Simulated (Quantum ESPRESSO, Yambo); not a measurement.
Planning a run of Yambo 5.3.0 on SnS2 (1T monolayer). The input:

```
HF_and_locXC
gw0
dyson
ppa
em1d
rim_cut
rim_w
RandQpts= 3000000
RandGvec= 100 RL
CUTGeo= "slab z"
RandGvecW= 9 RL
EXXRLvcs= 64 Ry
VXCRLvcs= 256 Ry
Chimod= "HARTREE"
% BndsRnXp
 1 | 62 |
%
NGsBlkXp= 7 Ry
% LongDrXp
 1 | 1 | 0 |
%
% GbndRnge
 1 | 62 |
%
DysSolver= "n"
ExtendOut
PPAPntXp= 27.21138 eV
% QPkrange
 2 | 2 | 12 | 15 |
 4 | 4 | 12 | 15 |
 1 | 1 | 12 | 15 |
%
```

```sh
OMP_NUM_THREADS=1 mpirun -n 4 yambo -F gw1.in -J gw1 -C gw1 > gw1.log
```

The stored states that it reads are on a 6×6×1 mesh. The cell holds 3 atoms: 1 Sn and 2 S. Cell: a = 3.705 Å, b = 3.705 Å, c = 15.000 Å, α = 90.0°, β = 90.0°, γ = 120.0°. Vacuum lies along c.

Estimate wall time and host memory on 4 MPI ranks of Arm Neoverse V1, shared host.

It took 99 s; on shared hardware allow 49 s to 3.3 min. Peak host memory was 2.2 GiB.

The screening grows as filled bands × empty bands × pairs of k points, times the square of the screening basis for the matrix.

[Paths, hosts, dates, memory and timing lines, banners, echoed tables and standing remarks are left out of the program output.]

[Logs are printed without paths, hosts, clocks, repeated set-up lines and the standing remarks that a program may print on its own settings, such as how far it seeks lower states.]

[Runs of the session that timed out or met a known fault of the program may be left out.]

[Hosts, paths, dates, database ids (printed as entryN), source tags and the programs' standing remarks are cut or masked in the printed files.]

[This study's Quantum ESPRESSO runs used version 7.5.]
